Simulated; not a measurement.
Records of electronic-structure calculations.

Janus WSSe antidot lattice, bare edges, S on Se sites (39 atoms): support functions against a reference. The cell holds 39 atoms: 13 W, 18 S and 8 Se. Cell: a = 12.880 Å, b = 11.154 Å, c = 13.230 Å, α = 90.0°, β = 90.0°, γ = 90.0°. It derives from WSeS (Janus WSSe). Janus WSSe (a = 3.22 A), rectangular cell with x along the zigzag direction; 4 x 2 cells with a hole of radius 2.5 A, 10 A of vacuum, 5 of 13 Se replaced by S at random; not relaxed, displaced by a Gaussian of 0.02 A. Vacuum lies along c. The structure's axis is a. The calculation used Kohn-Sham DFT, PBE, PAW (set soft_2), plane waves (and 2 further levels or steps), with cutoff 420 eV, 1×1×1 k-mesh, Gaussian occupations, smearing width 0.05 eV, threads 4, repeats 1×1×1, PAW set soft 2 in one of its runs. The free energy per atom is -5000.1453 eV/atom, the r.m.s. force component is 0.7735 eV/Å and the spacing of highest filled and lowest empty level is 0.3707 eV. The wall time of the 6 DFT runs is 3 min. It took 6 runs, 3 min in all on 4 threads of AMD EPYC 9R45 (Zen 5), shared host (the runs of this entry). Against plane waves at 420 eV, the forces differ by 0.68 meV/Å (0.088 %) with support functions medium. At 39 atoms the fastest of the runs at a preset level, support functions low, takes roughly 2.7 times the time of plane waves (whose run also made extra analyses, so the like-for-like ratio is larger), in 16 SCF cycles against 15. One k-point samples the zone, so gaps and level spacings can miss the band edges. The program's warnings: xc potential rough in thin density. The geometry was built by rule, was displaced at random and isn't relaxed at this level: its force components are 0.77 eV/Å r.m.s. Beside vacuum, support functions can miss their usual error bounds without a warning. The main run has no spin polarisation, so moments on W can't form in it, and no Hubbard term. No spin–orbit coupling is included, so levels derived from the heavy atoms are approximate.

[Hosts, paths, dates, database ids (printed as entryN), source tags and the programs' standing remarks are cut or masked in the printed files.]
